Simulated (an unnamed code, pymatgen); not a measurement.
# K2HN: calculated diffraction lines

Space group Imm2 (no. 44), a = 4.7475 Å, b = 6.9339 Å, c = 4.8935 Å.

```
site  atom    x       y       z
  4d     K  1/2  0.2417  0.0317
  2a     N  1/2     1/2  0.4618
  2a     H  1/2     1/2  0.6753
```

A made-up structure: cell and coordinates come from a PBEsol relaxation of a made-up starting structure.

Give the powder pattern for Cu Kα1 X-rays, λ = 1.54056 Å, 2θ from 0° to 50° (lines of intensity 1 or more; no thermal factor).

```tsv
2θ (°)	d (Å)	I	hkl
22.216	3.9981	8.8	011
22.681	3.9173	3.4	110
25.674	3.4670	33.8	020
26.130	3.4074	70.0	101
36.700	2.4468	23.4	002
36.959	2.4302	100.0	121
37.871	2.3737	24.2	200
43.513	2.0781	2.4	130
44.344	2.0411	1.9	211
45.327	1.9991	15.9	022
46.317	1.9586	12.3	220
```

The strongest lines are 121 at 36.96°, 101 at 26.13° and 020 at 25.67°. Calculated with pymatgen: kinematic powder X-ray diffraction, neutral independent atoms without anomalous dispersion, Lorentz-polarisation factor of an unpolarised beam without monochromator.

Intensity goes as |F|² × multiplicity × Lorentz-polarisation factor, with F = Σ f exp(−B s²) × Σ exp 2πi(hx + ky + lz) over the elements, s = sin θ/λ (f in electrons):

| hkl | s (Å⁻¹) | K: f·T × phase sum | N: f·T × phase sum | H: f·T × phase sum | abs F | m | LP | I |
| --- | --- | --- | --- | --- | --- | --- | --- | --- |
| 121 | 0.206 | 13.51 × (3.90+0.79i) | 4.47 × (1.94-0.47i) | 0.47 × (0.90+1.78i) | 62.5 | 8 | 17.2 | 100.0 |
| 011 | 0.125 | 16.01 × (0.20+0.04i) | 5.79 × (1.94-0.47i) | 0.73 × (0.90+1.78i) | 15.2 | 4 | 51.0 | 8.8 |
| 101 | 0.147 | 15.36 × (-3.92-0.79i) | 5.44 × (1.94-0.47i) | 0.65 × (0.90+1.78i) | 50.9 | 4 | 36.3 | 70.0 |

For 121, |F| is 98 % of what all atoms in phase would give; for 011 it is 20 %.

Q: Which lines appear with neutrons of λ = 2.0775 Å between 10° and 80°, and how strong are they (lines of intensity 0.1 or more; isotropic B of 1.39 Å² (K), 1.38 Å² (N) and 1.72 Å² (H))?

| 2θ (°) | d (Å) | I | hkl |
| --- | --- | --- | --- |
| 30.118 | 3.9981 | 53.9 | 011 |
| 30.754 | 3.9173 | 15.8 | 110 |
| 34.869 | 3.4670 | 0.6 | 020 |
| 35.498 | 3.4074 | 21.1 | 101 |
| 50.243 | 2.4468 | 35.1 | 002 |
| 50.610 | 2.4302 | 100.0 | 121 |
| 51.902 | 2.3737 | 17.6 | 200 |
| 59.607 | 2.0899 | 11.7 | 031 |
| 59.981 | 2.0781 | 7.5 | 130 |
| 60.073 | 2.0752 | 50.1 | 112 |
| 61.184 | 2.0411 | 27.8 | 211 |
| 62.614 | 1.9991 | 17.1 | 022 |
| 64.057 | 1.9586 | 0.4 | 220 |
| 73.629 | 1.7335 | 9.3 | 040 |
| 75.135 | 1.7037 | 34.2 | 202 |

The strongest lines are 121 at 50.61°, 011 at 30.12° and 112 at 60.07°. These are simulated lines (pymatgen; kinematic powder neutron diffraction, constant wavelength, bound coherent scattering lengths of natural elements, Lorentz factor 1/(sin² θ cos θ), nuclear scattering alone).

Scattering powers: K Z = 19, b = 3.67 fm, N Z = 7, b = 9.36 fm and H Z = 1, b = -3.739 fm. H scatters neutrons with a negative length.

Natural hydrogen adds a large incoherent background, which is why such samples are usually deuterated.

Run times and hardware (K2HN), all on 4 threads of Arm Neoverse V2, shared host:

| program | run | level | atoms | k-mesh | cutoff | wall time |
| --- | --- | --- | --- | --- | --- | --- |
| pymatgen | X-ray powder pattern | – | – | – | – | 1.1 s |
| pymatgen | neutron powder pattern | – | – | – | – | 1.1 s |
| unnamed code | cell relaxation | PBEsol | 4 | 8×8×8 | 420 eV | 28 s |

[Logs are printed without paths, hosts, clocks, repeated set-up lines and the standing remarks that a program may print on its own settings, such as how far it seeks lower states.]

[A formula made up here can match a known compound.]
